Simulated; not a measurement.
**Dielectric function and optical constants of MgAg2S2 (model structure)**

What colour and refractive index does MgAg2S2 (model structure) have at this level of theory? The cell was made here by substitution or stacking, whether or not such a phase is known. It was built so: All Ca replaced by Mg and Cu replaced by Ag in the P-3m1 structure of CaCu2S2.

Method: DFT, PBE, plane-wave PAW, default files, scalar-relativistic, independent-particle optical response without local fields.

Report form: the programs' logs are mostly left out.

## 1. The structure

It takes space group P-3m1 (No. 164, trigonal). The conventional cell has a = 3.891 Å, b = 3.891 Å, c = 6.442 Å, α = 90.00°, β = 90.00°, γ = 120.00°. Ag has 4 S at 2.38 Å nearest. Nearest to S lie 4 Ag at 2.38 Å and 3 Mg at 2.78 Å. Mg has 6 S at 2.78 Å nearest. All Ca replaced by Mg and Cu replaced by Ag in the P-3m1 structure of CaCu2S2. Farther neighbours and most contacts between anions are not listed.

## 2. Relaxation

The structure was built or cut out here, so it is relaxed before any spectrum is computed.

This step: DFT, PBE, plane-wave PAW, default files, scalar-relativistic, relaxation.

input.yaml reads:

```yaml
crystal:
  lattice:
    - [3.8909015, 0.0, 0.0]
    - [-1.94545075, 3.36961954, 0.0]
    - [0.0, 0.0, 6.44171338]
  atoms:
    - { symbol: Ag, position: [0.66666667, 0.33333333, 0.62351] }
    - { symbol: Ag, position: [0.33333333, 0.66666667, 0.37649] }
    - { symbol: S, position: [0.66666667, 0.33333333, 0.2537] }
    - { symbol: S, position: [0.33333333, 0.66666667, 0.7463] }
    - { symbol: Mg, position: [0.0, 0.0, 0.0] }
kpoints:
  mp_grid: { grid: [7, 7, 4] }
scf:
  occupations: { method: fermi_dirac, width: 0.05 }
hamiltonian:
  xc: pbe
  pseudopotentials: { kind: paw }
output:
  forces: true
  stress: true
relax:
  f_tol: 0.02
  max_steps: 50
  cell: {}
```

Launch:

```bash
$ dft run input.yaml --threads 4 --pin off --max-ram 8192MiB --backend cpu --events-out ev --progress --plain --runs-dir out
```

Elapsed: 7.6 s, on 4 threads of Arm Neoverse V2, shared host; peak memory 0.45 GiB; 27 s of CPU time.

Step by step:

```
step  energy less that of the first step (eV)  largest force component (eV/Å)  pressure (GPa)  volume (Å³)
   1                                   0.0000                          4.1875           21.47        84.46
   2                                  -1.5183                          1.2292            5.72        91.00
   3                                  -1.7830                          0.5113            0.96        95.28
   4                                  -1.8353                          0.1471            0.11        95.72
   5                                  -1.8413                          0.0922            0.05        95.83
   6                                  -1.8452                          0.0082           -0.26        96.14
   7                                  -1.8456                          0.0044            0.11        95.63
   8                                  -1.8456                          0.0004            0.00        95.78
  9*                                  -1.8475                          0.0002           -0.02        95.78
```

Relaxation steps marked * repeat the geometry before them on a plane-wave basis chosen anew for their cell, so energy and pressure can jump there.

The run keeps the 12 symmetry operations that it works with, so distortions that break them were not tested.

```
conventional cell, symmetrised  before  after   change
                         a (Å)   3.891  4.010   +3.0 %
                         b (Å)   3.891  4.010   +3.0 %
                         c (Å)   6.442  6.880   +6.8 %
              volume (Å³/atom)   16.89  19.16  +13.4 %
```

The atoms that moved most (Å, as changes of fractional coordinates times the final cell):

```
atom     dx     dy      dz  length
  S4  0.000  0.000   0.370   0.370
  S3  0.000  0.000  -0.370   0.370
 Ag1  0.000  0.000  -0.043   0.043
 Ag2  0.000  0.000   0.043   0.043
```

The relaxation ends with a largest force component of 2.0e-4 eV/Å and a pressure of -0.02 GPa.

## 3. Ground state and bands

The self-consistent density comes first; it also tells whether there is a gap, which decides the occupations and the need for a Drude term.

This step: DFT, PBE, plane-wave PAW, default files, scalar-relativistic, ground state.

input.yaml reads:

```yaml
crystal:
  lattice:
    - [4.0095313678, 0.0, 0.0]
    - [-2.0047656839, 3.4723560218, 0.0]
    - [0.0, 0.0, 6.8796823981]
  atoms:
    - { symbol: Ag, position: [0.6666666667, 0.3333333333, 0.6172721032] }
    - { symbol: Ag, position: [0.3333333333, 0.6666666667, 0.3827278968] }
    - { symbol: S, position: [0.6666666667, 0.3333333333, 0.1999248847] }
    - { symbol: S, position: [0.3333333333, 0.6666666667, 0.8000751153] }
    - { symbol: Mg, position: [0.0, 0.0, 0.0] }
kpoints:
  mp_grid: { grid: [7, 7, 4] }
  band_path:
    path:
      - [[0.0, 0.0, 0.0], [0.5, 0.0, 0.0], [0.33333333, 0.33333333, 0.0], [0.0, 0.0, 0.0], [0.0, 0.0, 0.5], [0.5, 0.0, 0.5], [0.33333333, 0.33333333, 0.5], [0.0, 0.0, 0.5]]
      - [[0.5, 0.0, 0.5], [0.5, 0.0, 0.0]]
      - [[0.33333333, 0.33333333, 0.0], [0.33333333, 0.33333333, 0.5]]
    npoints: 6
scf:
  occupations: { method: fermi_dirac, width: 0.05 }
  n_extra_bands: 9
hamiltonian:
  xc: pbe
  pseudopotentials: { kind: paw }
output:
  forces: true
  stress: true
  populations: true
  write_bands: true
  write_density: true
  write_potential: true
  elf: true
  volumetric_format: npy
```

It took 2.2 s on 4 threads; peak memory 0.44 GiB; 8.1 s of CPU time.

Numbers from this step:

```
free energy                  : -18911.5862 eV
Fermi energy                 : 9.533 eV
gap by band count            : 0.1732 eV
electrons                    : 60
symmetry operations          : 12
pressure                     : -0.01550 GPa
volume                       : 95.78 Å³
gap on the path              : 0.1776 eV
least direct gap on the path : 0.3849 eV
```

There is a gap, 0.18 eV on the path, so no carriers' term is needed. The cell is left with a pressure of 0.0 GPa after its relaxation.

The electronic bands at the labelled points (eV, zero at the Fermi level; v1 is the highest filled band, c1 the lowest empty one):

```
    point     v4     v3     v2     v1    c1    c2    c3    c4
        Γ  -0.63  -0.59  -0.36  -0.36  0.03  3.04  4.41  6.26
  halfway  -1.76  -1.22  -0.35  -0.34  1.61  3.62  4.80  5.41
        M  -1.99  -1.89  -1.86  -0.34  2.42  2.50  4.22  5.71
  halfway  -2.33  -1.88  -1.58  -0.64  2.83  3.23  4.37  5.18
        K  -2.77  -1.69  -1.69  -0.79  2.66  4.19  4.19  5.95
  halfway  -2.02  -1.35  -0.59  -0.38  1.98  4.44  4.46  5.29
        Γ  -0.63  -0.59  -0.36  -0.36  0.03  3.04  4.41  6.26
  halfway  -0.66  -0.66  -0.34  -0.34  1.06  2.87  4.00  5.80
        A  -0.69  -0.69  -0.33  -0.33  2.12  2.43  3.50  5.54
  halfway  -1.54  -1.31  -0.94  -0.69  2.29  3.18  4.51  5.37
        L  -1.63  -1.42  -1.29  -1.00  1.82  2.86  4.48  4.59
  halfway  -2.10  -1.57  -1.19  -1.17  2.43  3.19  4.82  5.21
        H  -2.89  -1.64  -1.10  -1.10  3.19  3.19  4.61  4.85
  halfway  -1.63  -1.48  -1.18  -0.94  2.41  3.61  4.97  5.11
        A  -0.69  -0.69  -0.33  -0.33  2.12  2.43  3.50  5.54
jump to L  -1.63  -1.42  -1.29  -1.00  1.82  2.86  4.48  4.59
  halfway  -1.85  -1.78  -1.40  -0.59  1.76  3.43  3.74  5.54
        M  -1.99  -1.89  -1.86  -0.34  2.42  2.50  4.22  5.71
jump to K  -2.77  -1.69  -1.69  -0.79  2.66  4.19  4.19  5.95
  halfway  -2.83  -1.41  -1.41  -1.20  3.33  3.69  3.69  5.77
        H  -2.89  -1.64  -1.10  -1.10  3.19  3.19  4.61  4.85
```

ELF in the ac plane at fractional y = 0.333, with atoms of Ag and S within 0.2 Å of it. It is the smooth field of the valence electrons, not physical close to the nuclei.

Values, 24 rows by 14 columns, each cell a mean:
```
0.18 0.23 0.25 0.24 0.20 0.14 0.10 0.11 0.14 0.16 0.15 0.12 0.10 0.11
0.37 0.50 0.55 0.53 0.41 0.25 0.10 0.06 0.05 0.05 0.05 0.05 0.09 0.18
0.57 0.72 0.78 0.75 0.62 0.41 0.16 0.08 0.05 0.05 0.05 0.06 0.14 0.30
0.63 0.76 0.81 0.79 0.67 0.45 0.19 0.11 0.09 0.10 0.10 0.09 0.16 0.34
0.57 0.73 0.79 0.77 0.63 0.39 0.17 0.13 0.16 0.19 0.17 0.14 0.15 0.28
0.44 0.64 0.72 0.69 0.50 0.27 0.14 0.18 0.28 0.32 0.29 0.22 0.14 0.19
0.28 0.46 0.57 0.53 0.32 0.18 0.18 0.31 0.46 0.51 0.48 0.38 0.20 0.15
0.17 0.27 0.36 0.32 0.19 0.14 0.27 0.45 0.62 0.68 0.64 0.53 0.31 0.17
0.14 0.16 0.20 0.18 0.14 0.16 0.34 0.53 0.71 0.82 0.75 0.60 0.39 0.21
0.13 0.12 0.12 0.12 0.13 0.17 0.34 0.51 0.69 0.79 0.72 0.59 0.39 0.22
0.13 0.11 0.11 0.11 0.12 0.16 0.28 0.43 0.58 0.64 0.60 0.50 0.32 0.19
0.12 0.13 0.14 0.14 0.12 0.13 0.18 0.27 0.38 0.43 0.40 0.31 0.20 0.15
0.13 0.16 0.18 0.17 0.14 0.13 0.14 0.16 0.19 0.21 0.20 0.17 0.14 0.13
0.15 0.18 0.21 0.20 0.16 0.13 0.15 0.16 0.17 0.17 0.17 0.17 0.15 0.13
0.14 0.18 0.21 0.20 0.15 0.14 0.22 0.33 0.42 0.45 0.43 0.38 0.25 0.16
0.14 0.15 0.18 0.16 0.14 0.18 0.42 0.63 0.75 0.77 0.76 0.70 0.48 0.26
0.17 0.13 0.14 0.13 0.16 0.31 0.65 0.79 0.80 0.77 0.79 0.81 0.70 0.44
0.28 0.14 0.12 0.12 0.23 0.49 0.79 0.82 0.59 0.37 0.52 0.76 0.81 0.64
0.41 0.18 0.10 0.13 0.34 0.64 0.84 0.79 0.30 0.04 0.19 0.65 0.84 0.75
0.49 0.22 0.10 0.14 0.41 0.70 0.85 0.82 0.39 0.09 0.27 0.70 0.86 0.79
0.47 0.21 0.09 0.13 0.39 0.68 0.84 0.86 0.73 0.57 0.68 0.83 0.85 0.77
0.35 0.14 0.07 0.10 0.28 0.55 0.78 0.84 0.84 0.82 0.83 0.85 0.80 0.66
0.17 0.08 0.05 0.06 0.14 0.29 0.55 0.69 0.76 0.78 0.77 0.73 0.59 0.39
0.11 0.08 0.07 0.08 0.10 0.14 0.26 0.39 0.52 0.56 0.53 0.45 0.29 0.18
```
Atoms in or near the plane, at fractional coordinates: Ag at (0.67, 0.62), S at (0.67, 0.20).

Electrostatic potential energy in the ac plane at fractional y = 0.333, with atoms of Ag and S within 0.2 Å of it. With pseudopotentials it is smooth inside the atoms' cores, unlike the true potential.

Values in eV, 24 rows by 14 columns, each cell a mean:
```
 10   9   8   8  10  11  12  13  13  13  13  13  13  12
 11   9   9   9  10  11  13  13  13  13  13  13  13  12
 11  10   9  10  11  12  13  13  13  13  13  13  13  12
 11  10  10  10  11  12  13  13  13  12  12  13  13  12
 11  11  10  10  11  12  12  11  10   9   9  11  12  12
 12  11  11  11  12  12  10   7   1  -2   0   5   9  11
 12  12  12  12  12  11   6  -4 -14 -17 -15  -8   4   9
 12  13  13  13  12  10  -1 -14 -25 -28 -26 -20  -5   7
 11  13  13  13  12   9  -5 -19 -28 -29 -29 -24  -9   5
 11  13  13  13  12   9  -4 -18 -28 -29 -28 -23  -8   5
 11  12  13  13  12  10   1 -12 -23 -26 -24 -17  -2   7
 11  12  12  12  12  11   7   1  -9 -12 -10  -4   6  10
 11  11  10  10  11  11  10   8   4   2   4   7  10  11
 11  10   9   9  10  11  12  12  11  10  11  11  12  12
 10   9   8   9  10  11  12  12  11  10  11  11  12  12
 11  10   9   9  11  11  11   9   5   2   4   7  11  11
 11  11  10  10  11  11   8   1 -13 -19 -15  -5   7  11
 12  12  12  12  12  11   3 -14 -27 -27 -27 -22   0   9
 12  12  12  12  12  10  -1 -22 -25 -17 -22 -27  -6   8
 12  12  12  12  12  10   0 -20 -26 -19 -24 -26  -4   8
 11  11  11  11  12  11   5  -9 -25 -27 -26 -17   3  10
 11  10  10  10  11  11   9   4  -7 -13  -9   0   8  11
 10   9   8   9  10  11  11  11   8   7   8  10  11  11
 10   8   8   8   9  11  12  12  12  12  12  12  12  11
```
Atoms in or near the plane, at fractional coordinates: Ag at (0.67, 0.62), S at (0.67, 0.20).

(Continued in part 2 of 2.)

[Logs are printed without paths, hosts, clocks, repeated set-up lines and the standing remarks that a program may print on its own settings, such as how far it seeks lower states.]

[Hosts, paths, dates, database ids (printed as entryN), source tags and the programs' standing remarks are cut or masked in the printed files.]
